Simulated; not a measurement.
## W(110) / 5.0 Å vacuum / W(110): how fine must the k-mesh be?

Aim: the cost and the error of coarse meshes across the current in W(110) / 5.0 Å vacuum / W(110).

Method: plane-wave DFT, PBE, PAW files; density and current solved under bias between two reservoirs (Landauer), atoms on ideal sites.

## 1. Starting point

The cell holds 22 atoms: 22 W. Cell: a = 2.741 Å, b = 2.741 Å, c = 63.757 Å, α = 90.0°, β = 90.0°, γ = 109.5°. It derives from W. Regions: left lead, 11 atoms (11 W); right lead, 11 atoms (11 W). Vacuum lies along c.

## 2. Transmission mesh of span 12 Å

This rung takes 4×4 points for the density and 6×6 for the transmission; the ladder names a rung by the width, 12 Å, that the transmission's count times the spacing of lattice rows has to reach. The coarsest rung comes first, to see how wrong a quick look can be.

The input, input.yaml:

```yaml
crystal:
  lattice:
    - [1.5824, -2.2378515411, 0.0]
    - [1.5824, 2.2378515411, 0.0]
    - [0.0, 0.0, 63.757030822]
  atoms:
    - { symbol: W, position: [0.0, 0.0, 0.1097918129] }
    - { symbol: W, position: [0.5, 0.5, 0.1448914954] }
    - { symbol: W, position: [0.0, 0.0, 0.179991178] }
    - { symbol: W, position: [0.5, 0.5, 0.2150908605] }
    - { symbol: W, position: [0.0, 0.0, 0.250190543] }
    - { symbol: W, position: [0.5, 0.5, 0.2852902256] }
    - { symbol: W, position: [0.0, 0.0, 0.3203899081] }
    - { symbol: W, position: [0.5, 0.5, 0.3554895906] }
    - { symbol: W, position: [0.0, 0.0, 0.3905892732] }
    - { symbol: W, position: [0.5, 0.5, 0.4256889557] }
    - { symbol: W, position: [0.0, 0.0, 0.4607886382] }
    - { symbol: W, position: [0.0, 0.0, 0.5392113618] }
    - { symbol: W, position: [0.5, 0.5, 0.5743110443] }
    - { symbol: W, position: [0.0, 0.0, 0.6094107268] }
    - { symbol: W, position: [0.5, 0.5, 0.6445104094] }
    - { symbol: W, position: [0.0, 0.0, 0.6796100919] }
    - { symbol: W, position: [0.5, 0.5, 0.7147097744] }
    - { symbol: W, position: [0.0, 0.0, 0.749809457] }
    - { symbol: W, position: [0.5, 0.5, 0.7849091395] }
    - { symbol: W, position: [0.0, 0.0, 0.820008822] }
    - { symbol: W, position: [0.5, 0.5, 0.8551085046] }
    - { symbol: W, position: [0.0, 0.0, 0.8902081871] }
kpoints:
  mp_grid: { grid: [4, 4, 1] }
hamiltonian:
  xc: pbe
scf:
  occupations: { method: fermi_dirac, width: 0.1 }
  max_iter: 80
output:
  current_voltage:
    leads: [[4, 6], [15, 17]]
    bias: [0.5]
    kmesh: [6, 6]
    de: 0.036
    electrode_ends: [10, 11]
  write_potential: true
  write_density: true
  volumetric_format: npy
```

Run with:

```bash
> dft run input.yaml --threads 4 --pin off --max-ram 15360MiB --backend cpu --events-out ev --progress --plain --runs-dir out
```

Numbers of over 12 decimals in the logs are rounded to 6 here.

The log of the run:

```text
Engine: dft, aarch64-unknown-linux-gnu
Pseudopotentials: kind: paw
Pseudopotential: W, paw, valence charge 14, recommended cutoff 420 eV (normal), W.paw
Functional definition: PBE
  parameter kappa = 0.804
  parameter beta = 0.066725
  exchange = pbe_x(kappa = kappa, mu = beta*pi^2/3)
  correlation = pbe_c(beta = beta)
Crystal: 22 atoms, lattice volume = 451.550 Å³
Basis set: ecut = 420 eV, 8963 PW (Γ)
Bands: 185, of which v1, the nominal top of the filled ones, is band 154 counted from 1 (153 counted from 0)
Symmetry: 8 space group operations
Space group: Cmmm (ITA 65), of the structure as read, at distance tolerance 7.7e-5 Å
k-points: 7 of 16
Non-local potential: W, projectors of the file, l = 0: 3, l = 1: 2, l = 2: 2, l = 3: 1
PAW form: soft (Blöchl's): semilocal exchange-correlation on the pseudo side does not see the compensation charge
PAW one-centre angular grid: W, 590 points (default); XC on 64 Gauss nodes
Initial density: superposition of atomic densities (neutral atoms: chi_scale 0, normalization atom), corrected by the library's trained network
Initial wavefunctions: pseudopotential atomic-orbital guess
Functional: x = pbe(κ = 0.804, μ = 0.219515), c = pbe(β = 0.066725)
SCF iter   1: F=—  HF=-228459.396042 eV  |F-HF|=—  |Δ(HF+E_count)|=         —  Δρ=8.67e-3  dr2=8.22e0  ethr=1.77e-3  ⟨swp⟩=9.3  Hψ=6057  notcnv=0
preconditioner: auto → LDOS  [metal: Δε(μ)=0.073 eV  Ē_g=4.961 eV  σ=0.100 eV  W_gap=0.18  n_scr=118 (ndim 8)  ℏωp=20.1 eV  f_vac=0.187  D(μ)=9.82/eV (n_scr^D=40)  β→1.0]
SCF iter   2: F=—  HF=-228459.314829 eV  |F-HF|=—  |Δ(HF+E_count)|=   8.12e-2  Δρ=6.73e-3  dr2=2.61e0  ethr=1.77e-3  ⟨swp⟩=3.6  Hψ=1837  notcnv=0  defer=9
SCF iter   3: F=—  HF=-228459.211989 eV  |F-HF|=—  |Δ(HF+E_count)|=   1.03e-1  Δρ=1.55e-3  dr2=9.06e-2  ethr=8.46e-4  ⟨swp⟩=3.1  Hψ=2098  notcnv=0  defer=9
SCF iter   4: F=—  HF=-228459.203502 eV  |F-HF|=—  |Δ(HF+E_count)|=   8.49e-3  Δρ=3.06e-4  dr2=1.26e-3  ethr=2.94e-5  ⟨swp⟩=2.6  Hψ=1797  notcnv=0  defer=6
SCF iter   5: F=—  HF=-228459.203466 eV  |F-HF|=—  |Δ(HF+E_count)|=   3.65e-5  Δρ=1.20e-4  dr2=1.95e-4  ethr=4.10e-7  ⟨swp⟩=2.9  Hψ=1914  notcnv=0  defer=6
SCF iter   6: F=—  HF=-228459.203479 eV  |F-HF|=—  |Δ(HF+E_count)|=   1.27e-5  Δρ=3.74e-5  dr2=9.22e-6  ethr=6.32e-8  ⟨swp⟩=2.4  Hψ=1725  notcnv=0  defer=6
SCF iter   7: F=—  HF=-228459.204298 eV  |F-HF|=—  |Δ(HF+E_count)|=   8.20e-4  Δρ=1.26e-5  dr2=1.95e-6  ethr=2.99e-9  ⟨swp⟩=3.1  Hψ=2142  notcnv=0  defer=6
SCF iter   8: F=—  HF=-228459.204299 eV  |F-HF|=—  |Δ(HF+E_count)|=   6.31e-7  Δρ=3.68e-6  dr2=1.03e-7  ethr=6.32e-10  ⟨swp⟩=2.4  Hψ=1923  notcnv=0  defer=6
SCF iter   9: F=-228459.204299 eV  HF=-228459.204299 eV  |F-HF|=1.48e-9  |Δ(HF+E_count)|=   8.28e-8  Δρ=1.15e-6  dr2=1.31e-8  ethr=3.25e-11  ⟨swp⟩=22.6  Hψ=4212  notcnv=0
SCF 1 converged in 9 iterations: F = -228459.204299 eV  dr2 = 1.31e-8
  greatest PAW one-centre occupation: 1.000 electrons in one spin orbital (limit 2), on the W atom at site 21 (counted from 0), in its partial waves of l = 0
bias +0 V, iteration  1: dr2 2.48e-2 eV, mean Fermi level 16.4264 eV
bias +0 V, iteration  2: dr2 2.45e-3 eV, mean Fermi level 16.4267 eV
bias +0 V, iteration  3: dr2 2.98e-4 eV, mean Fermi level 16.4268 eV
bias +0 V, iteration  4: dr2 1.02e-5 eV, mean Fermi level 16.4270 eV
bias +0 V, iteration  5: dr2 1.26e-6 eV, mean Fermi level 16.4270 eV
bias +0 V, iteration  6: dr2 1.67e-7 eV, mean Fermi level 16.4271 eV
bias +0 V, iteration  7: dr2 8.46e-9 eV, mean Fermi level 16.4271 eV
bias +0.5 V, iteration  1: dr2 1.65e2 eV, mean Fermi level 16.3963 eV
bias +0.5 V, iteration  2: dr2 5.32e0 eV, mean Fermi level 16.4144 eV
bias +0.5 V, iteration  3: dr2 3.47e-1 eV, mean Fermi level 16.4215 eV
bias +0.5 V, iteration  4: dr2 1.41e-2 eV, mean Fermi level 16.4225 eV
bias +0.5 V, iteration  5: dr2 1.74e-3 eV, mean Fermi level 16.4226 eV
bias +0.5 V, iteration  6: dr2 1.84e-4 eV, mean Fermi level 16.4230 eV
bias +0.5 V, iteration  7: dr2 1.28e-5 eV, mean Fermi level 16.4229 eV
bias +0.5 V, iteration  8: dr2 1.23e-6 eV, mean Fermi level 16.4229 eV
bias +0.5 V, iteration  9: dr2 4.59e-7 eV, mean Fermi level 16.4229 eV
bias +0.5 V, iteration 10: dr2 6.00e-8 eV, mean Fermi level 16.4229 eV
transmission: 57 of 533 steps passed
transmission: 107 of 533 steps passed
[...]
transmission: 533 of 533 steps passed
WARN: The output density's exchange-correlation potential varies sharply where the density is thin. Do not read a vacuum level from v_tot or v_xc, or from such a field of the output density. On a cell that repeats whose density bears no net charge and no dipole along the vacuum's axis use v_es (v_loc + v_h of the components); under efield.dipole_correction with no amplitude use v_es + v_field, which holds any externa [...]
SCF converged after 9 iterations
Free energy (F): -228459.204299 eV
Harris-Foulkes:  -228459.204299 eV  (|F-HF|=1.48e-9)
Internal energy: -228458.865781 eV  (E = F + TS)
E sigma→0 (E₀):  -228459.035040 eV
Entropy (-TS):   -0.338518 eV (-15.387 meV/atom)
Fermi energy:    16.431771 eV
--- Per-component energies (eV) ---
  E_band       = -3650.769725
  E_kinetic    = 9893.336337
  E_local      = -375552.499406  (includes V_loc(G=0)·N_el)
  E_nonlocal   = 17.821965
  E_hartree    = 184992.838858
  E_xc         = -5866.351184
  E_vxc        = -5245.133540  (∫ρ·V_xc dr)
  E_paw        = -188375.507462  (= ΣΔE_a)
  E_vpaw       = -2749.941770  (= ΣTr[D̂ρ^β])
  E_aug_tail   = -0.001280  (compensation charges beyond the density's cutoff)
  E_ewald      = 146431.496392
  E_smearing   = -0.338518  (= −TS)
  E_closure    = 0.000000  (closes the sum)
  Σ components = -228459.204299   (vs F -228459.204299, Δ=0.00e0)
--- Band table (eV; the first three rows and the last of 7) ---
  k-point 0: bands = [... 150 lower, 15.5018, 15.6173, 15.6174, 15.7383, 16.0323, 16.0325, 16.0945, 16.3964, ... 27 higher]
  k-point 1: bands = [... 150 lower, 14.7775, 14.9713, 14.9713, 15.1457, 16.8733, 17.1357, 17.1358, 17.3995, ... 27 higher]
  k-point 2: bands = [... 150 lower, 17.3049, 17.4012, 17.4501, 17.5369, 18.2759, 18.3103, 18.3167, 18.3434, ... 27 higher]
  k-point 6: bands = [... 150 lower, 17.2659, 17.2830, 17.5370, 17.5694, 17.7789, 17.8569, 17.9529, 18.0280, ... 27 higher]
--- Current–voltage curve ---
  leads      : [4, 6] from 7.00 to 29.38 and [15, 17] from 34.38 to 56.76 Å, reservoirs outside 21.24 and 42.52
  electrodes : end at 29.38 and 34.38 Å
  density    : 324 bands, filled at a thermal energy of 1.000e-1 eV; current at 300 K
  bias (V)   current (A)   every other point   every other energy   edges, levels   drop (V)   electrons moved   misfit (meV)   iterations
        +0      0.0000e0            0.0000e0             0.0000e0        0.0000e0     +0.000            0.00e0           83.2   7
      +0.5     3.0502e-6           4.3236e-6            3.0523e-6       1.7771e-9     +0.462           6.67e-3           97.5   10
  At 0 V the conductance is 1.3297e-5 S, 1.8775e14 S/m².
```

Elapsed: 3.7 min, on 4 threads of Arm Neoverse V1, shared host; peak memory 3.9 GiB.

The run finished; it serves as a test, and its numbers are not taken as the result.

## 3. Transmission mesh of span 25 Å

This rung takes 7×7 points for the density and 10×10 for the transmission; the ladder names a rung by the width, 25 Å, that the transmission's count times the spacing of lattice rows has to reach.

input.yaml, as its differences from that of step 2:

```diff
@@ -29,3 +29,3 @@
 kpoints:
-  mp_grid: { grid: [4, 4, 1] }
+  mp_grid: { grid: [7, 7, 1] }
 hamiltonian:
@@ -39,3 +39,3 @@
     bias: [0.5]
-    kmesh: [6, 6]
+    kmesh: [10, 10]
     de: 0.036
```

The log of the run:

```text
[...]
Crystal: 22 atoms, lattice volume = 451.550 Å³
Basis set: ecut = 420 eV, 8963 PW (Γ)
Bands: 185, of which v1, the nominal top of the filled ones, is band 154 counted from 1 (153 counted from 0)
Symmetry: 8 space group operations
[...]
k-points: 16 of 49
[...]
SCF iter   1: F=—  HF=-228460.245782 eV  |F-HF|=—  |Δ(HF+E_count)|=         —  Δρ=7.74e-3  dr2=1.51e1  ethr=1.77e-3  ⟨swp⟩=7.4  Hψ=12629  notcnv=0
[...]
SCF iter   8: F=-228460.078635 eV  HF=-228460.078635 eV  |F-HF|=4.40e-8  |Δ(HF+E_count)|=   9.97e-8  Δρ=2.02e-6  dr2=6.14e-8  ethr=3.25e-11  ⟨swp⟩=13.5  Hψ=9034  notcnv=0
SCF 1 converged in 8 iterations: F = -228460.078635 eV  dr2 = 6.14e-8
[...]
bias +0 V, iteration  1: dr2 9.71e-3 eV, mean Fermi level 16.4414 eV
bias +0 V, iteration  2: dr2 5.26e-4 eV, mean Fermi level 16.4435 eV
bias +0 V, iteration  3: dr2 1.13e-4 eV, mean Fermi level 16.4435 eV
bias +0 V, iteration  4: dr2 2.19e-6 eV, mean Fermi level 16.4437 eV
bias +0 V, iteration  5: dr2 2.22e-7 eV, mean Fermi level 16.4438 eV
bias +0 V, iteration  6: dr2 2.48e-8 eV, mean Fermi level 16.4439 eV
bias +0.5 V, iteration  1: dr2 2.12e2 eV, mean Fermi level 16.4326 eV
bias +0.5 V, iteration  2: dr2 2.48e1 eV, mean Fermi level 16.4485 eV
bias +0.5 V, iteration  3: dr2 2.56e0 eV, mean Fermi level 16.4482 eV
bias +0.5 V, iteration  4: dr2 2.67e-2 eV, mean Fermi level 16.4479 eV
bias +0.5 V, iteration  5: dr2 1.87e-3 eV, mean Fermi level 16.4482 eV
bias +0.5 V, iteration  6: dr2 1.70e-4 eV, mean Fermi level 16.4484 eV
bias +0.5 V, iteration  7: dr2 1.90e-5 eV, mean Fermi level 16.4483 eV
bias +0.5 V, iteration  8: dr2 6.92e-7 eV, mean Fermi level 16.4484 eV
bias +0.5 V, iteration  9: dr2 1.79e-7 eV, mean Fermi level 16.4484 eV
bias +0.5 V, iteration 10: dr2 1.46e-8 eV, mean Fermi level 16.4484 eV
transmission: 139 of 1271 steps passed
transmission: 262 of 1271 steps passed
[...]
transmission: 1271 of 1271 steps passed
[...]
SCF converged after 8 iterations
Free energy (F): -228460.078635 eV
[...]
Internal energy: -228459.601002 eV  (E = F + TS)
E sigma→0 (E₀):  -228459.839818 eV
Entropy (-TS):   -0.477633 eV (-21.711 meV/atom)
Fermi energy:    16.440381 eV
[...]
--- Band table (eV; the first three rows and the last of 16) ---
  k-point 0: bands = [... 150 lower, 15.4705, 15.5097, 15.5098, 15.6977, 15.9491, 15.9494, 16.0820, 16.3804, ... 27 higher]
  k-point 1: bands = [... 150 lower, 15.5987, 15.6569, 15.7157, 15.7205, 15.7811, 15.9716, 15.9881, 16.1287, ... 27 higher]
  k-point 2: bands = [... 150 lower, 14.9538, 15.1148, 15.1148, 15.2433, 17.2826, 17.5714, 17.5716, 17.6712, ... 27 higher]
  k-point 15: bands = [... 150 lower, 17.1026, 17.1836, 17.2977, 17.3144, 17.3961, 17.4511, 17.7932, 17.8190, ... 27 higher]
--- Current–voltage curve ---
[...]
electrodes : end at 29.38 and 34.38 Å
  density    : 345 bands, filled at a thermal energy of 1.000e-1 eV; current at 300 K
[...]
At 0 V the conductance is 7.5151e-6 S, 1.0611e14 S/m².
```

Elapsed: 8.4 min, on 4 threads; peak memory 5.2 GiB; 31 min of CPU time.

The run finished; it serves as a test, and its numbers are not taken as the result.

## 4. Transmission mesh of span 50 Å

This rung takes 7×7 points for the density and 20×20 for the transmission; the ladder names a rung by the width, 50 Å, that the transmission's count times the spacing of lattice rows has to reach.

input.yaml, as its differences from that of step 3:

```diff
@@ -39,3 +39,3 @@
     bias: [0.5]
-    kmesh: [10, 10]
+    kmesh: [20, 20]
     de: 0.036
```

The log of the run:

```text
[...]
Crystal: 22 atoms, lattice volume = 451.550 Å³
Basis set: ecut = 420 eV, 8963 PW (Γ)
Bands: 185, of which v1, the nominal top of the filled ones, is band 154 counted from 1 (153 counted from 0)
Symmetry: 8 space group operations
[...]
k-points: 16 of 49
[...]
SCF iter   1: F=—  HF=-228460.245782 eV  |F-HF|=—  |Δ(HF+E_count)|=         —  Δρ=7.74e-3  dr2=1.51e1  ethr=1.77e-3  ⟨swp⟩=7.4  Hψ=12629  notcnv=0
[...]
SCF iter   8: F=-228460.078635 eV  HF=-228460.078635 eV  |F-HF|=4.40e-8  |Δ(HF+E_count)|=   9.97e-8  Δρ=2.02e-6  dr2=6.14e-8  ethr=3.25e-11  ⟨swp⟩=13.5  Hψ=9034  notcnv=0
SCF 1 converged in 8 iterations: F = -228460.078635 eV  dr2 = 6.14e-8
[...]
bias +0 V, iteration  1: dr2 9.71e-3 eV, mean Fermi level 16.4414 eV
bias +0 V, iteration  2: dr2 5.26e-4 eV, mean Fermi level 16.4435 eV
bias +0 V, iteration  3: dr2 1.13e-4 eV, mean Fermi level 16.4435 eV
bias +0 V, iteration  4: dr2 2.19e-6 eV, mean Fermi level 16.4437 eV
bias +0 V, iteration  5: dr2 2.22e-7 eV, mean Fermi level 16.4438 eV
bias +0 V, iteration  6: dr2 2.48e-8 eV, mean Fermi level 16.4439 eV
bias +0.5 V, iteration  1: dr2 2.12e2 eV, mean Fermi level 16.4326 eV
bias +0.5 V, iteration  2: dr2 2.48e1 eV, mean Fermi level 16.4485 eV
bias +0.5 V, iteration  3: dr2 2.56e0 eV, mean Fermi level 16.4482 eV
bias +0.5 V, iteration  4: dr2 2.67e-2 eV, mean Fermi level 16.4479 eV
bias +0.5 V, iteration  5: dr2 1.87e-3 eV, mean Fermi level 16.4482 eV
bias +0.5 V, iteration  6: dr2 1.70e-4 eV, mean Fermi level 16.4484 eV
bias +0.5 V, iteration  7: dr2 1.90e-5 eV, mean Fermi level 16.4483 eV
bias +0.5 V, iteration  8: dr2 6.92e-7 eV, mean Fermi level 16.4484 eV
bias +0.5 V, iteration  9: dr2 1.79e-7 eV, mean Fermi level 16.4484 eV
bias +0.5 V, iteration 10: dr2 1.46e-8 eV, mean Fermi level 16.4484 eV
transmission: 467 of 4551 steps passed
transmission: 918 of 4551 steps passed
[...]
transmission: 4551 of 4551 steps passed
[...]
SCF converged after 8 iterations
Free energy (F): -228460.078635 eV
[...]
Internal energy: -228459.601002 eV  (E = F + TS)
E sigma→0 (E₀):  -228459.839818 eV
Entropy (-TS):   -0.477633 eV (-21.711 meV/atom)
Fermi energy:    16.440381 eV
[...]
--- Band table (eV; the first three rows and the last of 16) ---
  k-point 0: bands = [... 150 lower, 15.4705, 15.5097, 15.5098, 15.6977, 15.9491, 15.9494, 16.0820, 16.3804, ... 27 higher]
  k-point 1: bands = [... 150 lower, 15.5987, 15.6569, 15.7157, 15.7205, 15.7811, 15.9716, 15.9881, 16.1287, ... 27 higher]
  k-point 2: bands = [... 150 lower, 14.9538, 15.1148, 15.1148, 15.2433, 17.2826, 17.5714, 17.5716, 17.6712, ... 27 higher]
  k-point 15: bands = [... 150 lower, 17.1026, 17.1836, 17.2977, 17.3144, 17.3961, 17.4511, 17.7932, 17.8190, ... 27 higher]
--- Current–voltage curve ---
[...]
electrodes : end at 29.38 and 34.38 Å
  density    : 345 bands, filled at a thermal energy of 1.000e-1 eV; current at 300 K
[...]
At 0 V the conductance is 9.4324e-6 S, 1.3318e14 S/m².
```

Run time: 12 min. Hardware: 4 threads; peak memory 5.2 GiB.

Numbers from this step:

```
free energy                               : -228460.0786 eV
energy at zero smearing                   : -228459.8398 eV
Fermi energy                              : 16.44 eV
conductance at 0 V                        : 1.33e14 S/m²
conductance at 0 V per cell               : 0.1217 G₀
current at 0.5 V                          : 3.71e-6 A
voltage drop at 0.5 V                     : 0.4496 V
cell area                                 : 7.082 Å²
I/V at the lowest positive bias, per cell : 0.09567 G₀
```

Cell area 7.082 Å². Table of current through one cell, I by bias:

```csv
bias (V),"current through one cell, I (μA)"
0.000,0
0.500,3.71
```

Curves for up to five of the biases; the window between the two Fermi levels is ±V/2. The transmission per spin, zone mean by energy, zero at the mean Fermi level; read off at these points:

```csv
energy (eV),0 V,0.5 V
-0.540,-,0.0550
-0.504,-,0.0596
-0.468,-,0.0603
-0.432,-,0.0609
-0.396,-,0.0615
-0.360,-,0.0531
-0.324,-,0.0524
-0.288,0.0957,0.0515
-0.252,0.113,0.0544
-0.216,0.114,0.0796
-0.180,0.115,0.0921
-0.144,0.114,0.0879
-0.108,0.110,0.0887
-0.072,0.110,0.0940
-0.036,0.113,0.107
0.000,0.123,0.111
0.036,0.127,0.102
0.072,0.128,0.103
0.108,0.123,0.102
0.144,0.135,0.102
0.180,0.142,0.0966
0.216,0.188,0.106
0.252,0.195,0.105
0.288,0.187,0.100
0.324,-,0.106
0.360,-,0.120
0.396,-,0.130
0.432,-,0.155
0.468,-,0.162
0.504,-,0.173
0.540,-,0.162
```

Table of open channels of the leads at 0 V, zone mean by energy, zero at the Fermi level:

```csv
energy (eV),channels left,channels right
-0.288,0.775,0.775
-0.252,0.75,0.75
-0.216,0.735,0.735
-0.180,0.735,0.735
-0.144,0.715,0.715
-0.108,0.695,0.695
-0.072,0.685,0.685
-0.036,0.705,0.705
0.000,0.74,0.74
0.036,0.785,0.785
0.072,0.815,0.815
0.108,0.868,0.868
0.144,0.965,0.965
0.180,1.02,1.02
0.216,1.10,1.10
0.252,1.16,1.16
0.288,1.2,1.2
```

The Hartree potential energy less that at 0 V, planar mean, 0.5 V by z:

z (Å), Hartree potential energy less that at 0 V, planar mean, 0.5 V (eV) and a bar from the least value:
```
      0.0      0.006 ###############
      2.5      0.130 #######################
      5.0      0.241 #############################
      7.5      0.254 ##############################
     10.0      0.255 ##############################
     12.5      0.251 ##############################
     15.0      0.245 #############################
     17.5      0.237 #############################
     20.0      0.232 #############################
     22.5      0.226 ############################
     25.0      0.221 ############################
     27.5      0.191 ##########################
     30.0      0.199 ###########################
     32.5     -0.134 #######
     35.0     -0.211 ##
     37.5     -0.212 ##
     40.0     -0.217 ##
     42.5     -0.221 #
     45.0     -0.225 #
     47.5     -0.234 #
     50.0     -0.242 
     52.5     -0.244 
     55.0     -0.246 
     57.5     -0.246 
     60.0     -0.180 ####
     62.5     -0.057 ###########
```

The biased cycles converged, and the potential of a lead differs from one period to the next by at most 69 meV, more than the few hundredths of an eV wanted.

(Part 1 of 2 ends here.)

[Logs are printed without paths, hosts, clocks, repeated set-up lines and the standing remarks that a program may print on its own settings, such as how far it seeks lower states.]

[Hosts, paths, dates, database ids (printed as entryN), source tags and the programs' standing remarks are cut or masked in the printed files.]
